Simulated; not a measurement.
# What other settings do to the phonons of Ca3SiS (model cell, started as antiperovskite)

Aim: a phonon run on Ca3SiS (model cell, started as antiperovskite) at the usual settings, then tests of other inputs against it.

Calculated with an electronic-structure code; DFT PBEsol, scalar-relativistic, plane waves, PAW; PAW set soft_1.

The structure was built from a prototype and need not be the compound's stable phase.

**1. Starting point**

Symmetry: Pm-3m, No. 221, cubic system. The conventional cell has a = 5.168 Å, b = 5.168 Å, c = 5.168 Å, α = 90.00°, β = 90.00°, γ = 90.00°. Si has 12 Ca at 3.65 Å nearest. Nearest to S lie 6 Ca at 2.58 Å. Nearest to Ca lie 2 S at 2.58 Å and 8 Ca at 3.65 Å and 4 Si at 3.65 Å. Farther neighbours and most contacts between anions are not listed.

**2. Zone-centre response**

The cell comes from relaxations at this level that are not shown. The zone centre comes first: it holds the modes that light can see, as far as symmetry allows. No field response is asked, and the gap on the mesh is small against the smearing.

The input, input.yaml:

```yaml
crystal:
  lattice:
    - [5.1680341995, 0.0, 0.0]
    - [0.0, 5.1680341995, 0.0]
    - [0.0, 0.0, 5.1680341995]
  atoms:
    - { symbol: Si, position: [0.0, 0.0, 0.0] }
    - { symbol: S, position: [0.5, 0.5, 0.5] }
    - { symbol: Ca, position: [0.5, 0.5, 0.0] }
    - { symbol: Ca, position: [0.5, 0.0, 0.5] }
    - { symbol: Ca, position: [0.0, 0.5, 0.5] }
kpoints:
  mp_grid: { grid: [8, 8, 8] }
hamiltonian:
  xc: pbesol
  pseudopotentials: { kind: paw, paw: { folder: soft_1 }, xc_functional: pbe }
scf:
  occupations: { method: methfessel_paxton, width: 0.2 }
output:
  eigenvalues: true
phonons:
  method: dfpt
```

On the command line:

```sh
$ dft run input.yaml --threads 8 --pin off --max-ram 16384MiB --backend cpu --events-out ev --progress --plain --runs-dir out
```

Numbers of over 12 decimals in the logs are rounded to 6 here.

The log of the run:

```text
zone centre: on kpoints.mp_grid the ground state, and the responses unless they are solved on pairs of k-points, stand on 125 of the mesh's 512 k-points, reduced under 8 symmetry operations, with k and −k counted as one. Each operation leaves every solved displacement unchanged or reverses it
Engine: dft, aarch64-unknown-linux-gnu
Pseudopotentials: kind: paw
Pseudopotential: Si, paw, valence charge 4, recommended cutoff 420 eV (normal), soft_1/Si.paw
Pseudopotential: S, paw, valence charge 6, recommended cutoff 420 eV (normal), soft_1/S.paw
Pseudopotential: Ca, paw, valence charge 10, recommended cutoff 420 eV (normal), soft_1/Ca.paw
Functional definition: PBEsol
  exchange = pbesol_x
  correlation = pbesol_c
Crystal: 5 atoms, lattice volume = 138.031 Å³
Basis set: ecut = 420 eV, 2721 PW (Γ), exchange–correlation on 72×72×72 points (8 copies of the dense FFT grid, shifted against one another)
Bands: 25, of which v1, the nominal top of the filled ones, is band 20 counted from 1 (19 counted from 0)
Symmetry: 48 space group operations
k-points: 125 of 512 (irreducible under 8 space group operations)
Non-local potential: Si, projectors of the file, l = 0: 2, l = 1: 2, l = 2: 1
Non-local potential: S, projectors of the file, l = 0: 2, l = 1: 2, l = 2: 1
Non-local potential: Ca, projectors of the file, l = 0: 3, l = 1: 2, l = 2: 2
PAW form: soft (Blöchl's): semilocal exchange-correlation on the pseudo side does not see the compensation charge
PAW frozen core: Si, regenerated for the run's functional, and the local potential with it (the file was generated under x = pbe(κ = 0.804, μ = 0.219515), c = pbe(β = 0.066725))
PAW frozen core: S, regenerated for the run's functional, and the local potential with it (the file was generated under x = pbe(κ = 0.804, μ = 0.219515), c = pbe(β = 0.066725))
PAW frozen core: Ca, regenerated for the run's functional, and the local potential with it (the file was generated under x = pbe(κ = 0.804, μ = 0.219515), c = pbe(β = 0.066725))
PAW one-centre angular grid: Si, 110 points (default); XC on 64 Gauss nodes
PAW one-centre angular grid: S, 110 points (default); XC on 64 Gauss nodes
PAW one-centre angular grid: Ca, 110 points (default); XC on 64 Gauss nodes
Initial density: superposition of atomic densities (chi_scale 0.1, normalization cell, long waves kept (reshape's long-wave potential 0.00 eV rms))
Initial wavefunctions: pseudopotential atomic-orbital guess
Functional: x = pbesol(κ = 0.804, μ = 0.123457), c = pbesol(β = 0.046)
SCF iter   1: F=—  HF=-6892.203192 eV  |F-HF|=—  |Δ(HF+E_count)|=         —  Δρ=2.50e-2  dr2=1.08e0  ethr=3.10e-3  ⟨swp⟩=9.4  Hψ=39153  notcnv=0
automatic band count: the SCF goes on with 30 bands, as 25 were too few: the levels above may hold too much charge
preconditioner: auto → Kerker (q_TF=auto, 2.219 Å⁻¹)  [metal: Δε(μ)=0.033 eV  Ē_g=5.440 eV  σ=0.200 eV  W_gap=0.14  n_scr=26 (ndim 8)  ℏωp=11.8 eV  f_vac=0.000  D(μ)=0.35/eV (n_scr^D=0)]
SCF iter   2: F=—  HF=-6891.934668 eV  |F-HF|=—  |Δ(HF+E_count)|=   2.69e-1  S|Δr|=    0.00e0  Δρ=1.33e-2  dr2=3.14e-1  ethr=2.71e-3  ⟨swp⟩=2.8  Hψ=6861  notcnv=0  defer=383
SCF iter   3: F=—  HF=-6891.887260 eV  |F-HF|=—  |Δ(HF+E_count)|=   4.74e-2  S|Δr|=    0.00e0  Δρ=4.06e-3  dr2=3.50e-2  ethr=7.84e-4  ⟨swp⟩=3.0  Hψ=6661  notcnv=0  defer=383
SCF iter   4: F=—  HF=-6891.888584 eV  |F-HF|=—  |Δ(HF+E_count)|=   1.32e-3  S|Δr|=    0.00e0  Δρ=5.86e-4  dr2=9.55e-4  ethr=8.76e-5  ⟨swp⟩=2.1  Hψ=4232  notcnv=0  defer=383
SCF iter   5: F=—  HF=-6891.888533 eV  |F-HF|=—  |Δ(HF+E_count)|=   5.07e-5  S|Δr|=    0.00e0  Δρ=1.85e-4  dr2=8.25e-5  ethr=2.39e-6  ⟨swp⟩=2.4  Hψ=5419  notcnv=0  defer=383
SCF iter   6: F=—  HF=-6891.888513 eV  |F-HF|=—  |Δ(HF+E_count)|=   2.04e-5  S|Δr|=    0.00e0  Δρ=4.73e-5  dr2=8.48e-6  ethr=2.06e-7  ⟨swp⟩=2.0  Hψ=3846  notcnv=0  defer=383
SCF iter   7: F=—  HF=-6891.888511 eV  |F-HF|=—  |Δ(HF+E_count)|=   1.38e-6  S|Δr|=    0.00e0  Δρ=1.53e-5  dr2=3.38e-7  ethr=2.12e-8  ⟨swp⟩=2.0  Hψ=4270  notcnv=0  defer=383
SCF iter   8: F=—  HF=-6891.888510 eV  |F-HF|=—  |Δ(HF+E_count)|=   1.43e-6  S|Δr|=    0.00e0  Δρ=3.09e-6  dr2=1.29e-8  ethr=8.45e-10  ⟨swp⟩=2.7  Hψ=5609  notcnv=0  defer=383
SCF iter   9: F=—  HF=-6891.888510 eV  |F-HF|=—  |Δ(HF+E_count)|=   1.80e-9  S|Δr|=    0.00e0  Δρ=6.64e-7  dr2=8.56e-10  ethr=3.22e-11  ⟨swp⟩=2.4  Hψ=5054  notcnv=0  defer=383
SCF iter  10: F=—  HF=-6891.888510 eV  |F-HF|=—  |Δ(HF+E_count)|=  1.72e-10  S|Δr|=    0.00e0  Δρ=1.66e-7  dr2=4.14e-11  ethr=2.14e-12  ⟨swp⟩=1.9  Hψ=3764  notcnv=0  defer=383
SCF iter  11: F=-6891.888510 eV  HF=-6891.888510 eV  |F-HF|=3.64e-12  |Δ(HF+E_count)|=  1.00e-11  S|Δr|=    0.00e0  Δρ=2.42e-8  dr2=8.03e-13  ethr=1.00e-12  ⟨swp⟩=13.8  Hψ=20894  notcnv=0
SCF 1 converged in 11 iterations: F = -6891.888510 eV  dr2 = 8.03e-13
  greatest PAW one-centre occupation: 0.995 electrons in one spin orbital (limit 2), on the Ca atom at site 4 (counted from 0), in its partial waves of l = 0
DFPT response loops at Γ: preconditioner auto → Kerker (q_TF=auto, 2.219 Å⁻¹) (partly filled bands, converged f_vac=0.000); β = 1.00, the filter's whole step (`scf.mixing.beta` (0.50) is not read by the response loops under this deck's `scf.mixing.preconditioner`; to damp them name `kerker` or `kerker_dos`, under which they read `scf.mixing.beta`, and type it under 1.00, their step now; both keys bind the ground state too); Broyden in place of MSR1
SCF converged after 11 iterations
Stability not checked: this state was not tested for a lower state beside it, because cold or Methfessel-Paxton smearing, or corrected tetrahedra, fill the levels in a way that the test cannot read (fill_not_monotonic; see scf.lower_state_search)
Free energy (F): -6891.888510 eV
Harris-Foulkes:  -6891.888510 eV  (|F-HF|=3.64e-12)
Internal energy: -6891.892730 eV  (E = F + TS)
E sigma→0 (E₀):  -6891.889565 eV
Entropy (-TS):   0.004220 eV (0.844 meV/atom)
Fermi energy:    6.873429 eV
Step filling:    the computed levels leave a gap of 0.0252 eV = 0.1 smearing widths at the electron count; against every level under it full and every level over it empty, smearing changes F+E_penalty+E_count by +0.958 meV and its σ→0 estimate by -0.097 meV
--- Per-component energies (eV) ---
  E_band       = -464.201968
  E_kinetic    = 908.805540
  E_local      = -2753.553036  (includes V_loc(G=0)·N_el)
  E_nonlocal   = 329.847952
  E_hartree    = 941.327427
  E_xc         = -523.317746
  E_vxc        = -603.869661  (∫ρ·V_xc dr)
  E_paw        = -3620.647934  (= ΣΔE_a)
  E_vpaw       = -228.087646  (= ΣTr[D̂ρ^β])
  E_aug_tail   = 0.000024  (compensation charges beyond the density's cutoff)
  E_ewald      = -2174.804850
  E_core_change = 0.449893  (= ΣΔE_core)
  E_smearing   = 0.004220  (= −TS)
  E_closure    = -0.000000  (closes the sum)
  Σ components = -6891.888510   (vs F -6891.888510, Δ=0.00e0)
--- Band table (eV; the first three rows and the last of 125) ---
  k-point 0: bands = [... 16 lower, 2.5066, 6.8594, 6.8594, 6.8594, 6.8846, 6.8846, 6.8846, 6.9484, ... 6 higher]
  k-point 1: bands = [... 16 lower, 2.4859, 5.9949, 6.4739, 6.4739, 6.9199, 7.0458, 7.2626, 7.3910, ... 6 higher]
  k-point 2: bands = [... 16 lower, 2.4371, 5.1399, 6.1973, 6.1973, 7.0123, 7.3192, 7.6046, 8.0050, ... 6 higher]
  k-point 124: bands = [... 16 lower, 0.9970, 5.3723, 5.3723, 5.3723, 7.9578, 7.9578, 7.9578, 9.1383, ... 6 higher]
--- Phonons (Γ-DFPT): 4 representative perturbations + reference, on 125 of 512 k-points (Σ response iterations 12) ---
  k mesh reduced under 8 symmetry operations, with k and −k counted as one. Each operation leaves every solved displacement unchanged or reverses it
  ASR residual: 1.705e-4 → 0.000e0 eV/Å²; symmetrization residual: 1.133e-5 eV/Å²
  ASR residual per site (eV/Å²): 6.45e-6 1.70e-4 1.02e-5 1.02e-5 1.02e-5
  Γ frequencies (cm⁻¹): -78.83 -78.83 -78.83 0.00 0.00 0.00 42.08 42.08 42.08 154.75 154.75 154.75 401.04 401.04 401.04
  non-analytic LO–TO correction: not included (Born effective charges unavailable; polar crystals: no LO–TO splitting at Γ)
```

The job ended after 25 s (8 threads of Arm Neoverse V2, shared host; peak memory 1.7 GiB; 3 min of CPU time).

The column dr2 measures how far the density is from self-consistency, as an energy; F and HF (Harris–Foulkes) agree once it is small.

Numbers from this step:

```yaml
volume_per_atom: 27.61 Å³
gap_on_the_k_mesh: 0.02521 eV
sum_rule_residual_before_enforcement: 1.70e-4 eV/Å²
point_group: m-3m
highest_optical_mode_at_the_zone_centre_no_lo_to_term: 401.0 cm⁻¹
lowest_optical_zone_centre_mode: -78.83 cm⁻¹
```

Patterns of degenerate modes are one choice out of their space. Modes at Γ, with each element's share of the kinetic energy (negative means imaginary):

```tsv
mode	frequency (cm⁻¹)	symmetry	Si %	S %	Ca %
1	-78.8	T1u	61	2	37
2	-78.8	T1u	61	2	37
3	-78.8	T1u	61	2	37
4	0.0	acoustic	16	18	67
5	0.0	acoustic	16	18	67
6	0.0	acoustic	16	18	67
7	42.1	T2u	0	0	100
8	42.1	T2u	0	0	100
9	42.1	T2u	0	0	100
10	154.8	T1u	24	31	45
11	154.8	T1u	24	31	45
12	154.8	T1u	24	31	45
13	401.0	T1u	0	49	51
14	401.0	T1u	0	49	51
15	401.0	T1u	0	49	51
```

Displacements in mode 1 (-78.8 cm⁻¹), the largest set to 1:
```
Si1 -0.01  0.04  1.00
S2   0.00  0.01  0.17
Ca3  0.00 -0.02  0.08
Ca4  0.00  0.00 -0.46
Ca5  0.00 -0.02 -0.46
```

Displacements in mode 11 (154.8 cm⁻¹), the largest set to 1:
```
Si1  0.02 -0.20 -0.93
S2  -0.02  0.21  1.00
Ca3  0.01 -0.10  0.82
Ca4  0.01  0.17 -0.49
Ca5 -0.02 -0.10 -0.49
```

Before it was imposed, the acoustic sum rule was missed by 1.7e-4 eV/Å². Small misses are needed for a sound result but don't prove that mesh and cutoff are converged. The lowest optical mode is imaginary, 78.8i cm⁻¹, so the energy falls along it.

(Part 1 of 2 ends here.)

[Logs are printed without paths, hosts, clocks, repeated set-up lines and the standing remarks that a program may print on its own settings, such as how far it seeks lower states.]

[Hosts, paths, dates, database ids (printed as entryN), source tags and the programs' standing remarks are cut or masked in the printed files.]
